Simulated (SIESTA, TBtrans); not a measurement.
# Transport through 7 layers of MgO(001) between ordered FeCo, Co at both faces (100) leads (relaxed at zero bias, lead layers held), part 3 of 5

A study of how the conductance of 7 layers of MgO(001) between ordered FeCo, Co at both faces (100) leads (relaxed at zero bias, lead layers held) changes with the level of theory. The current runs along the third cell vector; the first and last atoms are layers of the leads.

SIESTA 5.4.2 and TBtrans 5.4.2; PBE, numerical atomic orbitals (DZP), PseudoDojo norm-conserving files converted to PSML; other levels are named step by step (the session's first sound run).

So far. Step 2 (Relaxation with the leads held): The path lists 8 of the run's 9 geometries; the energy of the last one is missing from the table. From the first geometry to the last the energy changes by -0.374 eV. Step 3 (One principal layer of the lead): SIESTA lists orbital radii in bohr. The longest on the lead's atoms, 6.58 bohr, is 3.48 Å, so two such orbitals overlap up to 6.96 Å; the nearest atoms of layers two apart are 10.20 Å apart.

### Step 4. Self-consistent junction, 0 V, case PBE, DZP, periodic

This step: PBE, numerical atomic orbitals (DZP), PseudoDojo norm-conserving files converted to PSML; periodic run of the junction (SIESTA 5.4.2).

System of this step: 7 layers of MgO(001) between ordered FeCo, Co at both faces (100) leads as built, then relaxed. The cell holds 31 atoms: 8 Fe, 9 Co, 7 O and 7 Mg. Cell: a = 2.857 Å, b = 2.857 Å, c = 39.936 Å, α = 90.0°, β = 90.0°, γ = 90.0°. Regions: left electrode layer, 6 atoms (3 Fe and 3 Co); scattering region, 19 atoms (2 Fe, 3 Co, 7 O and 7 Mg); right electrode layer, 6 atoms (3 Fe and 3 Co). The structure's axis is c.

The junction runs as a periodic cell, and its Hamiltonian is saved for the transmission.

DEV.fdf reads:

```
SystemLabel DEV
NumberOfAtoms 31
NumberOfSpecies 4
%block ChemicalSpeciesLabel
  1 26 Fe
  2 27 Co
  3 8 O
  4 12 Mg
%endblock ChemicalSpeciesLabel
LatticeConstant 1.0 Ang
%block LatticeVectors
  2.857000 0.000000 0.000000
  0.000000 2.857000 0.000000
  0.000000 0.000000 39.936000
%endblock LatticeVectors
AtomicCoordinatesFormat Ang
%block AtomicCoordinatesAndAtomicSpecies
  0.000000 0.000000 0.714250 1
  1.428500 1.428500 2.142750 2
  0.000000 0.000000 3.571250 1
  1.428500 1.428500 4.999750 2
  0.000000 0.000000 6.428250 1
  1.428500 1.428500 7.856750 2
  0.000000 0.000000 9.295599 1
  1.428500 1.428500 10.561417 2
  1.428500 1.428500 12.722899 3
  -0.000000 0.000000 12.652358 4
  0.000000 -0.000000 14.888451 3
  1.428500 1.428500 14.891637 4
  1.428500 1.428500 17.078121 3
  0.000000 -0.000000 17.078994 4
  0.000000 0.000000 19.255003 3
  1.428500 1.428500 19.258638 4
  1.428500 1.428500 21.428902 3
  -0.000000 0.000000 21.424748 4
  0.000000 -0.000000 23.619320 3
  1.428500 1.428500 23.617301 4
  1.428500 1.428500 25.788060 3
  -0.000000 0.000000 25.849126 4
  1.428500 1.428500 27.958531 2
  -0.000000 0.000000 29.220850 1
  1.428500 1.428500 30.700081 2
  0.000000 0.000000 32.079250 1
  1.428500 1.428500 33.507750 2
  0.000000 0.000000 34.936250 1
  1.428500 1.428500 36.364750 2
  0.000000 0.000000 37.793250 1
  1.428500 1.428500 39.221750 2
%endblock AtomicCoordinatesAndAtomicSpecies
%block DM.InitSpin
  1 2.60
  2 1.80
  3 2.60
  4 1.80
  5 2.60
  6 1.80
  7 2.60
  8 1.80
  23 1.80
  24 2.60
  25 1.80
  26 2.60
  27 1.80
  28 2.60
  29 1.80
  30 2.60
  31 1.80
%endblock DM.InitSpin
XC.Functional GGA
XC.Authors PBE
PAO.BasisSize DZP
PAO.EnergyShift 0.01 Ry
PAO.SplitNorm 0.15
Mesh.Cutoff 300 Ry
ElectronicTemperature 300 K
Spin polarized
MaxSCFIterations 200
SCF.MustConverge true
SCF.DM.Tolerance 0.0001
SCF.H.Tolerance 0.001 eV
SCF.Mixer.Method Pulay
SCF.Mixer.Weight 0.05
SCF.Mixer.History 10
WriteMullikenPop 1
%block kgrid.MonkhorstPack
  10 0 0 0.0
  0 10 0 0.0
  0 0 2 0.0
%endblock kgrid.MonkhorstPack
%block TS.Elecs
  Left
  Right
%endblock TS.Elecs
%block TS.Elec.Left
  HS ELEC.TSHS
  DM-init bulk
  chemical-potential Left
  semi-inf-direction -A3
  electrode-position 1
  bulk true
  Eta 0.0001 eV
  Out-of-core false
  tbt.Out-of-core false
%endblock TS.Elec.Left
%block TS.Elec.Right
  HS ELEC.TSHS
  DM-init bulk
  chemical-potential Right
  semi-inf-direction +A3
  electrode-position end -1
  bulk true
  Eta 0.0001 eV
  Out-of-core false
  tbt.Out-of-core false
%endblock TS.Elec.Right
%block TS.ChemPots
  Left
  Right
%endblock TS.ChemPots
%block TS.ChemPot.Left
  mu V/2
  contour.eq
    begin
      C-Left
      T-Left
    end
%endblock TS.ChemPot.Left
%block TS.Contour.C-Left
  part circle
  from -120.0 eV + V/2 to -10 kT + V/2
  points 40
  method g-legendre
%endblock TS.Contour.C-Left
%block TS.Contour.T-Left
  part tail
  from prev to inf
  points 10
  method g-fermi
%endblock TS.Contour.T-Left
%block TS.ChemPot.Right
  mu -V/2
  contour.eq
    begin
      C-Right
      T-Right
    end
%endblock TS.ChemPot.Right
%block TS.Contour.C-Right
  part circle
  from -120.0 eV - V/2 to -10 kT - V/2
  points 40
  method g-legendre
%endblock TS.Contour.C-Right
%block TS.Contour.T-Right
  part tail
  from prev to inf
  points 10
  method g-fermi
%endblock TS.Contour.T-Right
TS.Elecs.Neglect.Principal true
TS.Contours.Eq.Pole 2.5 eV
%block TS.Contours.nEq
  neq
%endblock TS.Contours.nEq
%block TS.Contour.nEq.neq
  part line
  from -|V|/2 - 5 kT to |V|/2 + 5 kT
  delta 0.02 eV
  method mid-rule
%endblock TS.Contour.nEq.neq
Diag.ParallelOverK true
SaveElectrostaticPotential true
DM.UseSaveDM true
SolutionMethod diagon
TS.HS.Save true
```

The run is started by

```sh
OMP_NUM_THREADS=1 mpirun -n 4 siesta DEV.fdf > periodic.scf0.out
```

The program printed:

```text
[set-up: chosen lines alone; mixer, timer, moment and ruler lines and repeats of a warning are left out throughout]
                           *  WELCOME TO SIESTA  *
reinit: Reading from file DEV.fdf
reinit: System Label: DEV
Semicore shell(s) with  8 electrons included in the valence for Fe
Semicore shell(s) with  8 electrons included in the valence for Co
Semicore shell(s) with  8 electrons included in the valence for Mg
# WARNING: This information might be incomplete!
siesta: System type = bulk
initatomlists: Number of atoms, orbitals, and projectors:     31   477   453
redata: Spin configuration                          = collinear
redata: Mesh Cutoff                                 =   300.0000 Ry
redata: Max. number of SCF Iter                     =      200
Total number of electrons:   393.000000
siesta: k-grid: Number of k-points = 116
Attempting to read DM from file... Failed...
InitMesh: MESH = 30 x 30 x 432 = 388800
InitMesh: Mesh cutoff (required, used) =   300.000   304.736 Ry
[...]
iscf     Eharris(eV)        E_KS(eV)     FreeEng(eV)     dDmax    Ef(eV) dHmax(eV)
   scf:    1   -78752.221289   -79088.672830   -79088.691127  0.644529 -1.774815 89.805355
   scf:    2   -40812.737419   -66877.333155   -66877.399630  0.961144 -3.565126**********
   scf:    3   -72682.821294   -78606.489970   -78606.535186  0.924063 -2.499724254.310584
   scf:    4   -77775.572611   -78496.307009   -78496.347752  0.414976 -2.597713260.310702
   scf:    5   -79250.618199   -79098.703418   -79098.722301  0.483000 -2.682789 84.209906
   scf:    6   -79190.292404   -79148.921257   -79148.933262  0.079137 -3.322228 73.058280
   scf:    7   -79208.447991   -79181.614476   -79181.624291  0.061876 -3.763656 55.658803
   scf:    8   -79229.999514   -79214.056640   -79214.073878  0.087839 -4.288055 18.921127
   scf:    9   -79163.094676   -79204.057945   -79204.080618  0.088142 -4.556743 35.440772
   scf:   10   -79209.170281   -79207.455092   -79207.478020  0.045162 -4.334368 35.787211
   scf:   11   -79206.648469   -79207.731376   -79207.757731  0.035967 -4.172409 38.050394
   scf:   12   -79226.748982   -79219.947851   -79219.969647  0.027769 -4.160320 15.500830
   scf:   13   -79223.118171   -79222.396127   -79222.413938  0.012352 -4.147945  2.885418
   scf:   14   -79222.388247   -79222.471260   -79222.488692  0.005030 -4.139110  1.690324
   scf:   15   -79222.442479   -79222.458721   -79222.476142  0.000798 -4.136942  2.249593
   scf:   16   -79222.237320   -79222.444303   -79222.460516  0.010778 -4.110812  2.686723
   scf:   17   -79222.250387   -79222.416861   -79222.432663  0.013502 -4.072595  4.739814
   scf:   18   -79222.672116   -79222.570350   -79222.585842  0.004241 -4.077301  2.413783
   scf:   19   -79222.646418   -79222.615909   -79222.631299  0.003710 -4.072601  1.128452
   scf:   20   -79222.628551   -79222.631749   -79222.647056  0.003701 -4.074892  0.467135
   scf:   21   -79222.641257   -79222.636971   -79222.652416  0.004657 -4.079445  0.671228
   scf:   22   -79222.647536   -79222.644255   -79222.659959  0.002201 -4.078576  0.112025
   scf:   23   -79222.648428   -79222.646377   -79222.662257  0.002012 -4.078049  0.129764
   scf:   24   -79222.647950   -79222.647247   -79222.663190  0.000926 -4.077646  0.073506
   scf:   25   -79222.648486   -79222.647899   -79222.663941  0.001182 -4.076698  0.091656
   scf:   26   -79222.649070   -79222.648489   -79222.664624  0.001176 -4.075561  0.037020
   scf:   27   -79222.648894   -79222.648689   -79222.664876  0.000738 -4.074856  0.016141
   scf:   28   -79222.648871   -79222.648778   -79222.664994  0.000500 -4.074291  0.017036
   scf:   29   -79222.649078   -79222.648907   -79222.665200  0.001586 -4.071935  0.006600
   scf:   30   -79222.648911   -79222.648910   -79222.665205  0.000108 -4.071577  0.005680
   scf:   31   -79222.648904   -79222.648907   -79222.665207  0.000068 -4.071530  0.004331
   scf:   32   -79222.648896   -79222.648902   -79222.665215  0.000231 -4.071219  0.002722
   scf:   33   -79222.648895   -79222.648898   -79222.665216  0.000062 -4.071228  0.002104
   scf:   34   -79222.648898   -79222.648898   -79222.665217  0.000028 -4.071210  0.001429
   scf:   35   -79222.648897   -79222.648897   -79222.665217  0.000014 -4.071197  0.001148
   scf:   36   -79222.648895   -79222.648896   -79222.665217  0.000023 -4.071196  0.001074
   scf:   37   -79222.648891   -79222.648893   -79222.665218  0.000032 -4.071167  0.000719
SCF Convergence by DM+H criterion
max |DM_out - DM_in|         :     0.0000318016
max |H_out - H_in|      (eV) :     0.0007191875
SCF cycle converged after 37 iterations
[...]
siesta: E_KS(eV) =           -79222.6489
[...]
Max    0.446567    constrained
[...]
siesta: Final energy (eV):
siesta:  Band Struct. =  -14178.708395
siesta:       Kinetic =   37818.578047
siesta:       Hartree =   83602.196422
siesta:         Edftu =       0.000000
siesta:       Eso     =       0.000000
siesta:    Ext. field =       0.000000
siesta:         Exch. =  -12416.649484
siesta:         Corr. =    -658.471801
siesta:     Bulk bias =       0.000000
siesta:   Exch.-corr. =  -13075.121285
siesta:  Ion-electron = -207273.606886
siesta:       Ion-ion =   19705.304809
siesta:       Ekinion =       0.000000
siesta: D3 dispersion =       0.000000
siesta:         Total =  -79222.648893
siesta:         Fermi =      -4.071167
siesta: Atomic forces (eV/Ang):
siesta:      1    0.000000   -0.000000    0.052743
siesta:      2   -0.000000    0.000000   -0.022266
siesta:      3   -0.000000   -0.000000    0.035081
siesta:      4   -0.000000   -0.000000   -0.020734
siesta:      5    0.000000    0.000000    0.220695
siesta:      6   -0.000000    0.000000   -0.446567
siesta:      7   -0.000000   -0.000000    0.051671
siesta:      8   -0.000000   -0.000000   -0.080754
siesta:      9   -0.000000    0.000000   -0.048283
siesta:     10   -0.000000   -0.000000    0.128206
siesta:     11    0.000000   -0.000000   -0.047287
siesta:     12   -0.000000   -0.000000    0.003186
siesta:     13    0.000000   -0.000000    0.001715
siesta:     14   -0.000000   -0.000000    0.018209
siesta:     15    0.000000   -0.000000    0.021198
siesta:     16   -0.000000   -0.000000   -0.159167
siesta:     17   -0.000000   -0.000000    0.029439
siesta:     18   -0.000000   -0.000000    0.219114
siesta:     19   -0.000000    0.000000    0.048669
siesta:     20   -0.000000   -0.000000   -0.095795
siesta:     21   -0.000000    0.000000   -0.000731
siesta:     22   -0.000000    0.000000    0.118358
siesta:     23   -0.000000   -0.000000    0.126790
siesta:     24   -0.000000   -0.000000   -0.017542
siesta:     25   -0.000000    0.000000    0.083698
siesta:     26    0.000000    0.000000   -0.019701
siesta:     27    0.000000   -0.000000    0.121120
siesta:     28   -0.000000   -0.000000   -0.020080
siesta:     29   -0.000000    0.000000    0.035269
siesta:     30    0.000000    0.000000   -0.005987
siesta:     31   -0.000000    0.000000    0.009794
siesta: ----------------------------------------
siesta:    Tot   -0.000000   -0.000000    0.340060
[...]
WARNING: BASIS_ENTHALPY and BASIS_HARRIS_ENTHALPY files are deprecated. They will be removed in future releases.
[...]
Mulliken Atomic Populations:
Atom #   charge [q] valence [e]      Sz [e]  Species
     1     0.006908   15.993092    2.919567  Fe
     2    -0.007382   17.007382    1.733300  Co
     3     0.006535   15.993465    2.911620  Fe
     4    -0.006239   17.006239    1.720267  Co
     5     0.005113   15.994887    2.910137  Fe
     6     0.027403   16.972597    1.662830  Co
     7    -0.103879   16.103879    2.802358  Fe
     8     0.108394   16.891606    1.653856  Co
     9    -0.915215    6.915215    0.024137  O
    10     0.885145    9.114855   -0.056708  Mg
    11    -1.002102    7.002102    0.000950  O
    12     1.002737    8.997263    0.003899  Mg
    13    -1.010850    7.010850    0.000031  O
    14     1.009031    8.990969   -0.000030  Mg
    15    -1.016123    7.016123    0.000010  O
    16     1.012749    8.987251    0.000037  Mg
    17    -1.012735    7.012735    0.000044  O
    18     1.009555    8.990445   -0.000022  Mg
    19    -1.002293    7.002293    0.001050  O
    20     1.002373    8.997627    0.003975  Mg
    21    -0.914747    6.914747    0.024751  O
    22     0.887508    9.112492   -0.055438  Mg
    23     0.108098   16.891902    1.670642  Co
    24    -0.095775   16.095775    2.817774  Fe
    25     0.026653   16.973347    1.666362  Co
    26    -0.010316   16.010316    2.891716  Fe
    27    -0.000492   17.000492    1.714606  Co
    28     0.006653   15.993347    2.912867  Fe
    29    -0.006355   17.006355    1.733145  Co
    30     0.006779   15.993221    2.918691  Fe
    31    -0.007132   17.007132    1.729848  Co
-------------------------------------------
 Total     0.000000               38.316273
[...]
Job completed
Job completed
```

The job ended after 13 min (4 MPI ranks of Arm Neoverse V2, shared host; peak memory 1.3 GiB).

Numbers from this step:

| Property | Result |
| --- | --- |
| free energy | -79222.6652 eV |
| Fermi energy | -4.071 eV |
| orbitals | 477 |

Mulliken moment by element, in μB:

| element | atoms | mean | spread (r.m.s.) | least | largest |
| --- | --- | --- | --- | --- | --- |
| Fe | 8 | 2.89 | 0.04 | 2.80 | 2.92 |
| Co | 9 | 1.70 | 0.03 | 1.65 | 1.73 |
| O | 7 | 0.01 | 0.01 | 0.00 | 0.03 |
| Mg | 7 | -0.01 | 0.03 | -0.06 | 0.00 |

The atoms farthest from the mean of their element:

| atom | x, y, z (Å) | Mulliken moment (μB) |
| --- | --- | --- |
| Fe7 | 0.00, 0.00, 9.30 | 2.80 |
| Fe24 | 0.00, 0.00, 29.22 | 2.82 |
| Co8 | 1.43, 1.43, 10.56 | 1.65 |
| Mg10 | 0.00, 0.00, 12.65 | -0.06 |
| Mg22 | 0.00, 0.00, 25.85 | -0.06 |
| Co6 | 1.43, 1.43, 7.86 | 1.66 |
| Co2 | 1.43, 1.43, 2.14 | 1.73 |
| Co29 | 1.43, 1.43, 36.36 | 1.73 |

This run is periodic; the leads' self-energies come in only at the next step.

[end of part 3 of 5]

[Logs are printed without paths, hosts, clocks, repeated set-up lines and the standing remarks that a program may print on its own settings, such as how far it seeks lower states.]

[Hosts, paths, dates, database ids (printed as entryN), source tags and the programs' standing remarks are cut or masked in the printed files.]

[The hand estimate by Mott's formula is printed only where it lies within 25 % of the full integral.]
